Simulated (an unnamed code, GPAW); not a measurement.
# Work function of a 4-layer slab of Na(110) at several levels

Aim: the work function of both faces of a 4-layer slab of Na(110), and its spread over functionals and bases.

Program: GPAW 26.7.0 and the unnamed code. Level of theory: GPAW, PAW setups; slab in vacuum, in the first sound run; inputs show where later runs differ. Results are calculated unless marked as measured.

### 1. The structure

The cell holds 4 atoms: 4 Na. Cell: a = 3.663 Å, b = 3.663 Å, c = 26.973 Å, α = 90.0°, β = 90.0°, γ = 70.5°. Vacuum lies along c.

### 2. Relaxing the atoms

The atoms are relaxed first, since the surface dipole, and with it the work function, follows the positions of the outer layers. The lowest 2 atoms are held at bulk positions and keep their forces.

The input, run.py:

```python
import json
import numpy as np
from ase import Atoms
from ase.constraints import FixAtoms
from ase.optimize import BFGS
from gpaw import GPAW, PW

slab = Atoms(
    ['Na', 'Na', 'Na', 'Na'],
    positions=[
        [0.00000, 0.00000, 9.00000],
        [2.99106, 0.00000, 11.99106],
        [0.00000, 0.00000, 14.98212],
        [2.99106, 0.00000, 17.97319]],
    cell=[[2.99106, -2.115, 0.0], [2.99106, 2.115, 0.0], [0.0, 0.0, 26.97319]],
    pbc=[True, True, False])

slab.calc = GPAW(mode=PW(400), xc='PBE', kpts={'size': (9, 9, 1), 'gamma': True},
                 occupations={'name': 'fermi-dirac', 'width': 0.1}, nbands='140%',
                 convergence={'density': 0.0001}, maxiter=200,
                 poissonsolver={'dipolelayer': 'xy'},
                 symmetry={'tolerance': 1e-3, 'extra_ids': [1, 1, 0, 0]}, txt='slab.txt')
result = {}
slab.set_constraint(FixAtoms([0, 1]))
path = []
opt = BFGS(slab, maxstep=0.2)
opt.attach(lambda: path.append((slab.get_potential_energy(), slab.positions.tolist(), slab.get_forces().tolist())))
result['relaxed'] = bool(opt.run(fmax=0.05, steps=30))
result['path'] = path
energy = slab.get_potential_energy()
fermi = slab.calc.get_fermi_level()
v = slab.calc.get_electrostatic_potential().mean((0, 1)) - fermi
n = slab.calc.get_pseudo_density().mean((0, 1))
L = slab.cell[2, 2]
z = np.arange(len(v)) * L / len(v)
low, high = slab.positions[:, 2].min(), slab.positions[:, 2].max()
below, above = np.interp([low - 6.8, high + 6.8], z, v)
slopes = [np.interp(x, z, np.gradient(v, z)) for x in (low - 6.8, high + 6.8)]
eps = np.array([[slab.calc.get_eigenvalues(k, s) for k in range(len(slab.calc.get_ibz_k_points()))]
                for s in range(slab.calc.get_number_of_spins())]) - fermi
top, bottom = eps[eps < 0].max(), eps[eps > 0].min()
dipole = slab.get_dipole_moment()[2]
print(f'energy {energy:.4f} eV, Fermi level {fermi:.4f} eV, dipole {dipole:.5f} e A')
print(f'potential 6.8 A off the faces, from the Fermi level: lower {below:.4f} eV, upper {above:.4f} eV')
print(f'slope of the potential there: lower {slopes[0]:.5f}, upper {slopes[1]:.5f} eV/A')
print(f'nearest levels on the mesh: {top:.4f} and {bottom:.4f} eV')
print('magnetic moment', round(slab.get_magnetic_moment(), 3))
result.update(energy=energy, fermi=fermi, dipole=dipole, below=below, above=above, slopes=slopes, edges=[top, bottom],
              z=z.tolist(), v=v.tolist(), n=n.tolist(), positions=slab.positions.tolist(),
              forces=slab.get_forces(apply_constraint=False).tolist(), moments=slab.get_magnetic_moments().tolist())
json.dump(result, open('result.json', 'w'))
```

Launch:

```console
$ OMP_NUM_THREADS=1 OPENBLAS_NUM_THREADS=1 python run.py
```

The log of the run:

```text
Step          Energy          fmax
BFGS:    0       -4.993212        0.026815
energy -4.9595 eV, Fermi level -1.4451 eV, dipole -0.00006 e A
potential 6.8 A off the faces, from the Fermi level: lower 2.8847 eV, upper 2.8840 eV
slope of the potential there: lower -0.00010, upper 0.00010 eV/A
nearest levels on the mesh: -0.0135 and 0.0147 eV
magnetic moment 0.0
```

Run time: 42 s. Hardware: 1 thread of Intel Xeon Platinum 8488C (Sapphire Rapids), shared host; peak memory 0.27 GiB.

This step gave:

```
dipole along the normal                    : -5.70e-5 e·Å
levels nearest the Fermi level on the mesh : -0.01353, 0.01469 eV from the Fermi level
upper work function                        : 2.884 eV
lower work function                        : 2.885 eV
```

Table of electrostatic potential energy of an electron (without an applied field's), less the Fermi level, planar mean by z:

z (Å), electrostatic potential energy of an electron (without an applied field's), less the Fermi level, planar mean (eV) and a bar from the least value:
```
      0.0       2.88 ##############################
      0.5       2.88 ##############################
      1.0       2.88 ##############################
      1.5       2.88 ##############################
      2.0       2.88 ##############################
      2.5       2.88 ##############################
      3.0       2.88 ##############################
      3.5       2.88 ##############################
      4.0       2.88 ##############################
      4.5       2.88 ##############################
      5.0       2.87 ##############################
      5.5       2.86 ##############################
      6.0       2.81 ##############################
      6.5       2.71 #############################
      7.0       2.47 ############################
      7.5       1.95 ##########################
      8.0       0.87 ####################
      8.5      -1.33 ##########
      9.0      -3.44 
      9.5      -1.03 ###########
     10.0       1.24 ######################
     10.5       1.87 #########################
     11.0       1.14 ######################
     11.5      -1.15 ###########
     12.0      -3.37 
     12.5      -1.00 ############
     13.0       1.22 ######################
     13.5       1.88 #########################
     14.0       1.15 ######################
     14.5      -1.17 ###########
     15.0      -3.39 
     15.5      -0.98 ############
     16.0       1.21 ######################
     16.5       1.87 #########################
     17.0       1.16 ######################
     17.5      -1.21 ###########
     18.0      -3.45 
     18.5      -1.17 ###########
     19.0       0.95 #####################
     19.5       1.99 ##########################
     20.0       2.49 ############################
     20.5       2.72 #############################
     21.0       2.82 ##############################
     21.5       2.86 ##############################
     22.0       2.87 ##############################
     22.5       2.88 ##############################
     23.0       2.88 ##############################
     23.5       2.88 ##############################
     24.0       2.88 ##############################
     24.5       2.88 ##############################
     25.0       2.88 ##############################
     25.5       2.88 ##############################
     26.0       2.88 ##############################
     26.5       2.88 ##############################
```

The pseudo valence density, planar mean oscillates, so the rows of the table below give means over windows of 3.02 Å about each position, cut where the curve ends. Its maxima inside the range that stand out by 2 % of the span (Å: e/Å³): 9.1: 0.670, 12.1: 0.649, 14.9: 0.649, 17.9: 0.670. Its minima: 10.6: 0.0295, 13.4: 0.0299, 16.4: 0.0295.

Pseudo valence density, planar mean against z; means over each step:

| z (Å) | pseudo valence density, planar mean (e/Å³) |
| --- | --- |
| 1.51 | 9.0e-7 |
| 4.53 | 2.5e-4 |
| 7.55 | 0.104 |
| 10.57 | 0.190 |
| 13.59 | 0.189 |
| 16.61 | 0.189 |
| 19.63 | 0.0605 |
| 22.65 | 1.8e-4 |
| 25.67 | 7.0e-7 |

The starting forces already met the threshold, so no step was taken. The largest force left on a free atom is 0.027 eV/Å.

### 3. The slab's potential

With the geometry fixed, the planar mean of the potential gives the vacuum level on each side.

run.py, as its differences from that of step 2:

```diff
@@ -3,4 +3,2 @@
 from ase import Atoms
-from ase.constraints import FixAtoms
-from ase.optimize import BFGS
 from gpaw import GPAW, PW
@@ -11,5 +9,5 @@
         [0.00000, 0.00000, 9.00000],
-        [2.99106, 0.00000, 11.99106],
+        [2.99106, -0.00000, 11.99106],
         [0.00000, 0.00000, 14.98212],
-        [2.99106, 0.00000, 17.97319]],
+        [2.99106, -0.00000, 17.97319]],
     cell=[[2.99106, -2.115, 0.0], [2.99106, 2.115, 0.0], [0.0, 0.0, 26.97319]],
@@ -19,12 +17,6 @@
                  occupations={'name': 'fermi-dirac', 'width': 0.1}, nbands='140%',
-                 convergence={'density': 0.0001}, maxiter=200,
+                 convergence={'density': 1e-05}, maxiter=200,
                  poissonsolver={'dipolelayer': 'xy'},
-                 symmetry={'tolerance': 1e-3, 'extra_ids': [1, 1, 0, 0]}, txt='slab.txt')
+                 symmetry={'tolerance': 1e-3}, txt='slab.txt')
 result = {}
-slab.set_constraint(FixAtoms([0, 1]))
-path = []
-opt = BFGS(slab, maxstep=0.2)
-opt.attach(lambda: path.append((slab.get_potential_energy(), slab.positions.tolist(), slab.get_forces().tolist())))
-result['relaxed'] = bool(opt.run(fmax=0.05, steps=30))
-result['path'] = path
 energy = slab.get_potential_energy()
```

The log of the run:

```text
energy -4.9595 eV, Fermi level -1.4451 eV, dipole -0.00011 e A
potential 6.8 A off the faces, from the Fermi level: lower 2.8844 eV, upper 2.8844 eV
slope of the potential there: lower -0.00010, upper 0.00010 eV/A
nearest levels on the mesh: -0.0135 and 0.0147 eV
magnetic moment 0.0
```

It took 46 s on 1 thread; peak memory 0.26 GiB.

This step gave:

| Item | Value |
| --- | --- |
| dipole along the normal | -1.07e-4 e·Å |
| lower work function | 2.884 eV |

Table of electrostatic potential energy of an electron (without an applied field's), less the Fermi level, planar mean by z:

| z (Å) | electrostatic potential energy of an electron (without an applied field's), less the Fermi level, planar mean (eV) |
| --- | --- |
| 0.0 | 2.88 |
| 0.5 | 2.88 |
| 1.0 | 2.88 |
| 1.5 | 2.88 |
| 2.0 | 2.88 |
| 2.5 | 2.88 |
| 3.0 | 2.88 |
| 3.5 | 2.88 |
| 4.0 | 2.88 |
| 4.5 | 2.88 |
| 5.0 | 2.87 |
| 5.5 | 2.86 |
| 6.0 | 2.81 |
| 6.5 | 2.71 |
| 7.0 | 2.47 |
| 7.5 | 1.95 |
| 8.0 | 0.872 |
| 8.5 | -1.33 |
| 9.0 | -3.44 |
| 9.5 | -1.03 |
| 10.0 | 1.24 |
| 10.5 | 1.87 |
| 11.0 | 1.14 |
| 11.5 | -1.15 |
| 12.0 | -3.37 |
| 12.5 | -0.999 |
| 13.0 | 1.22 |
| 13.5 | 1.88 |
| 14.0 | 1.15 |
| 14.5 | -1.17 |
| 15.0 | -3.39 |
| 15.5 | -0.982 |
| 16.0 | 1.21 |
| 16.5 | 1.88 |
| 17.0 | 1.16 |
| 17.5 | -1.21 |
| 18.0 | -3.45 |
| 18.5 | -1.17 |
| 19.0 | 0.952 |
| 19.5 | 1.99 |
| 20.0 | 2.49 |
| 20.5 | 2.72 |
| 21.0 | 2.82 |
| 21.5 | 2.86 |
| 22.0 | 2.87 |
| 22.5 | 2.88 |
| 23.0 | 2.88 |
| 23.5 | 2.88 |
| 24.0 | 2.88 |
| 24.5 | 2.88 |
| 25.0 | 2.88 |
| 25.5 | 2.88 |
| 26.0 | 2.88 |
| 26.5 | 2.88 |

The pseudo valence density, planar mean oscillates, so the rows of the table below give means over windows of 3.02 Å about each position, cut where the curve ends. Its maxima inside the range that stand out by 2 % of the span (Å: e/Å³): 9.1: 0.670, 12.1: 0.649, 14.9: 0.649, 17.9: 0.670. Its minima: 10.6: 0.0295, 13.4: 0.0299, 16.4: 0.0295.

Table of pseudo valence density, planar mean by z; means over each step:

| z (Å) | pseudo valence density, planar mean (e/Å³) |
| --- | --- |
| 1.51 | 9.0e-7 |
| 4.53 | 2.5e-4 |
| 7.55 | 0.104 |
| 10.57 | 0.190 |
| 13.59 | 0.189 |
| 16.61 | 0.189 |
| 19.63 | 0.0605 |
| 22.65 | 1.8e-4 |
| 25.67 | 7.0e-7 |

The potential is flat to 9.7e-5 eV/Å where it is read, so the vacuum is wide enough.

### 4. Self-consistent run: xc = "vdW-DF2"

The same geometry under vdW-DF2, to see how far the functional moves the levels against the vacuum (the van der Waals functionals take revPBE setups).

run.py, as its differences from that of step 3:

```diff
@@ -15,3 +15,3 @@
 
-slab.calc = GPAW(mode=PW(400), xc='PBE', kpts={'size': (9, 9, 1), 'gamma': True},
+slab.calc = GPAW(mode=PW(400), xc='vdW-DF2', kpts={'size': (9, 9, 1), 'gamma': True},
                  occupations={'name': 'fermi-dirac', 'width': 0.1}, nbands='140%',
```

The log of the run:

```text
energy -78.0940 eV, Fermi level -1.6066 eV, dipole -0.00011 e A
potential 6.8 A off the faces, from the Fermi level: lower 3.0984 eV, upper 3.0984 eV
slope of the potential there: lower -0.00019, upper 0.00019 eV/A
nearest levels on the mesh: -0.0028 and 0.0124 eV
magnetic moment 0.0
```

Wall time 59 s (1 thread); peak memory 0.47 GiB.

Numbers from this step:

```
levels nearest the Fermi level on the mesh : -0.002844, 0.01239 eV from the Fermi level
upper work function                        : 3.098 eV
lower work function                        : 3.098 eV
```

The electrostatic potential energy of an electron (without an applied field's), less the Fermi level, planar mean oscillates, so the rows of the table below give means over windows of 1 Å about each position, cut where the curve ends. Its maxima inside the range that stand out by 2 % of the span (Å: eV): 10.5: 1.91, 13.5: 1.95, 16.5: 1.91. Its minima: 9.0: -3.29, 12.0: -3.28, 15.0: -3.28, 18.0: -3.29.

Table of electrostatic potential energy of an electron (without an applied field's), less the Fermi level, planar mean by z; means over each step:

| z (Å) | electrostatic potential energy of an electron (without an applied field's), less the Fermi level, planar mean (eV) |
| --- | --- |
| 0 | 3.10 |
| 1 | 3.10 |
| 2 | 3.10 |
| 3 | 3.10 |
| 4 | 3.10 |
| 5 | 3.08 |
| 6 | 2.99 |
| 7 | 2.59 |
| 8 | 0.857 |
| 9 | -2.40 |
| 10 | 1.03 |
| 11 | 0.928 |
| 12 | -2.37 |
| 13 | 1.04 |
| 14 | 0.961 |
| 15 | -2.36 |
| 16 | 1.01 |
| 17 | 0.950 |
| 18 | -2.40 |
| 19 | 0.939 |
| 20 | 2.61 |
| 21 | 3.00 |
| 22 | 3.08 |
| 23 | 3.10 |
| 24 | 3.10 |
| 25 | 3.10 |
| 26 | 3.10 |

The pseudo valence density, planar mean oscillates, so the rows of the table below give means over windows of 3.02 Å about each position, cut where the curve ends. Its maxima inside the range that stand out by 2 % of the span (Å: e/Å³): 9.1: 0.671, 12.1: 0.650, 14.9: 0.650, 17.9: 0.671. Its minima: 10.6: 0.0284, 13.4: 0.0292, 16.4: 0.0284.

Table of pseudo valence density, planar mean by z; means over each step:

z (Å), pseudo valence density, planar mean (e/Å³) and a bar:
```
     1.51      0.000 
     4.53      0.000 
     7.55      0.104 ################
    10.57      0.190 ##############################
    13.59      0.189 ##############################
    16.61      0.189 ##############################
    19.63      0.061 ##########
    22.65      0.000 
    25.67      0.000
```

The upper face's work function is 3.098 eV, against 2.884 eV in the first plane-wave PBE run at this geometry.

### 5. Self-consistent run: xc = "RPBE"

The same geometry under RPBE, to see how far the functional moves the levels against the vacuum.

run.py, as its differences from that of step 4:

```diff
@@ -15,3 +15,3 @@
 
-slab.calc = GPAW(mode=PW(400), xc='vdW-DF2', kpts={'size': (9, 9, 1), 'gamma': True},
+slab.calc = GPAW(mode=PW(400), xc='RPBE', kpts={'size': (9, 9, 1), 'gamma': True},
                  occupations={'name': 'fermi-dirac', 'width': 0.1}, nbands='140%',
```

The log of the run:

```text
energy -4.5348 eV, Fermi level -1.3571 eV, dipole -0.00011 e A
potential 6.8 A off the faces, from the Fermi level: lower 2.8143 eV, upper 2.8143 eV
slope of the potential there: lower -0.00012, upper 0.00012 eV/A
nearest levels on the mesh: -0.0142 and 0.0147 eV
magnetic moment 0.0
```

Elapsed: 43 s, on 1 thread; peak memory 0.26 GiB.

This step gave:

| Quantity | Value |
| --- | --- |
| dipole along the normal | -1.05e-4 e·Å |
| levels nearest the Fermi level on the mesh | -0.01425, 0.01475 eV from the Fermi level |
| upper work function | 2.814 eV |
| lower work function | 2.814 eV |

The upper face's work function is 2.814 eV, against 2.884 eV in the first plane-wave PBE run at this geometry.

### 6. Self-consistent run: xc = "revPBE"

The same geometry under revPBE, to see how far the functional moves the levels against the vacuum.

run.py, as its differences from that of step 5:

```diff
@@ -15,3 +15,3 @@
 
-slab.calc = GPAW(mode=PW(400), xc='RPBE', kpts={'size': (9, 9, 1), 'gamma': True},
+slab.calc = GPAW(mode=PW(400), xc='revPBE', kpts={'size': (9, 9, 1), 'gamma': True},
                  occupations={'name': 'fermi-dirac', 'width': 0.1}, nbands='140%',
```

The log of the run:

```text
energy -4.5609 eV, Fermi level -1.3573 eV, dipole -0.00011 e A
potential 6.8 A off the faces, from the Fermi level: lower 2.8094 eV, upper 2.8094 eV
slope of the potential there: lower -0.00012, upper 0.00012 eV/A
nearest levels on the mesh: -0.0147 and 0.0146 eV
magnetic moment 0.0
```

Elapsed: 43 s, on 1 thread; peak memory 0.26 GiB.

This step gave:

| Item | Value |
| --- | --- |
| levels nearest the Fermi level on the mesh | -0.01467, 0.01457 eV from the Fermi level |
| upper work function | 2.809 eV |
| lower work function | 2.809 eV |

The upper face's work function is 2.809 eV, against 2.884 eV in the first plane-wave PBE run at this geometry.

### 7. Real-space grid: mode = "fd"

A real-space grid is a second complete basis, so it checks the plane-wave result.

run.py, as its differences from that of step 6:

```diff
@@ -3,3 +3,3 @@
 from ase import Atoms
-from gpaw import GPAW, PW
+from gpaw import GPAW
 
@@ -15,3 +15,3 @@
 
-slab.calc = GPAW(mode=PW(400), xc='revPBE', kpts={'size': (9, 9, 1), 'gamma': True},
+slab.calc = GPAW(mode='fd', h=0.18, xc='PBE', kpts={'size': (9, 9, 1), 'gamma': True},
                  occupations={'name': 'fermi-dirac', 'width': 0.1}, nbands='140%',
```

The log of the run:

```text
energy -4.9768 eV, Fermi level -2.8844 eV, dipole -0.00000 e A
potential 6.8 A off the faces, from the Fermi level: lower 2.8843 eV, upper 2.8844 eV
slope of the potential there: lower -0.00009, upper 0.00009 eV/A
nearest levels on the mesh: -0.0135 and 0.0147 eV
magnetic moment 0.0
```

It took 2.9 min on 1 thread; peak memory 0.88 GiB.

Numbers from this step:

| Property | Result |
| --- | --- |
| dipole along the normal | -1.44e-6 e·Å |
| levels nearest the Fermi level on the mesh | -0.01354, 0.01468 eV from the Fermi level |
| upper work function | 2.884 eV |
| lower work function | 2.884 eV |

The electrostatic potential energy of an electron (without an applied field's), less the Fermi level, planar mean oscillates, so the rows of the table below give means over windows of 1 Å about each position, cut where the curve ends. Its maxima inside the range that stand out by 2 % of the span (Å: eV): 10.5: 1.88, 13.5: 1.88, 16.5: 1.88. Its minima: 9.0: -3.46, 12.0: -3.38, 14.9: -3.38, 18.0: -3.46.

The electrostatic potential energy of an electron (without an applied field's), less the Fermi level, planar mean by z; means over each step:

| z (Å) | electrostatic potential energy of an electron (without an applied field's), less the Fermi level, planar mean (eV) |
| --- | --- |
| 0 | 2.88 |
| 1 | 2.88 |
| 2 | 2.88 |
| 3 | 2.88 |
| 4 | 2.88 |
| 5 | 2.87 |
| 6 | 2.80 |
| 7 | 2.42 |
| 8 | 0.683 |
| 9 | -2.57 |
| 10 | 0.962 |
| 11 | 0.879 |
| 12 | -2.48 |
| 13 | 0.963 |
| 14 | 0.885 |
| 15 | -2.48 |
| 16 | 0.959 |
| 17 | 0.886 |
| 18 | -2.58 |
| 19 | 0.772 |
| 20 | 2.45 |
| 21 | 2.81 |
| 22 | 2.87 |
| 23 | 2.88 |
| 24 | 2.88 |
| 25 | 2.88 |
| 26 | 2.88 |

The upper face's work function is 2.884 eV, against 2.884 eV in the first plane-wave PBE run at this geometry.

### 8. Atomic orbitals: mode = "lcao"

Atom-centred orbitals end a few angstrom from the surface, which tests how much the density's tail matters.

run.py, as its differences from that of step 7:

```diff
@@ -15,4 +15,4 @@
 
-slab.calc = GPAW(mode='fd', h=0.18, xc='PBE', kpts={'size': (9, 9, 1), 'gamma': True},
-                 occupations={'name': 'fermi-dirac', 'width': 0.1}, nbands='140%',
+slab.calc = GPAW(mode='lcao', basis='dzp', h=0.18, xc='PBE', kpts={'size': (9, 9, 1), 'gamma': True},
+                 occupations={'name': 'fermi-dirac', 'width': 0.1}, nbands='120%',
                  convergence={'density': 1e-05}, maxiter=200,
```

The log of the run:

```text
energy -4.7641 eV, Fermi level -2.8737 eV, dipole -0.00002 e A
potential 6.8 A off the faces, from the Fermi level: lower 2.8736 eV, upper 2.8738 eV
slope of the potential there: lower -0.00000, upper 0.00000 eV/A
nearest levels on the mesh: -0.0097 and 0.0171 eV
magnetic moment 0.0
```

Elapsed: 16 min, on 1 thread; peak memory 0.45 GiB.

This step gave:

```
dipole along the normal                    : -1.59e-5 e·Å
levels nearest the Fermi level on the mesh : -0.009690, 0.01707 eV from the Fermi level
upper work function                        : 2.874 eV
lower work function                        : 2.874 eV
```

The upper face's work function is 2.874 eV, against 2.884 eV in the first plane-wave PBE run at this geometry.

### 9. The ladder

Times are for 1 thread of Intel Xeon Platinum 8488C (Sapphire Rapids), shared host. Results by setting:

| no. | run | upper work function (eV) | time | memory (GiB) |
| --- | --- | --- | --- | --- |
| 1 | pw | 2.884 | 46 s | 0.26 |
| 2 | vdW DF2 | 3.098 | 59 s | 0.47 |
| 3 | RPBE | 2.814 | 43 s | 0.26 |
| 4 | revPBE | 2.809 | 43 s | 0.26 |
| 5 | fd | 2.884 | 2.9 min | 0.88 |
| 6 | lcao | 2.874 | 16 min | 0.45 |

(Part 1 of 2 ends here.)

[Logs are printed without paths, hosts, clocks, repeated set-up lines and the standing remarks that a program may print on its own settings, such as how far it seeks lower states.]

[Hosts, paths, dates, database ids (printed as entryN), source tags and the programs' standing remarks are cut or masked in the printed files.]
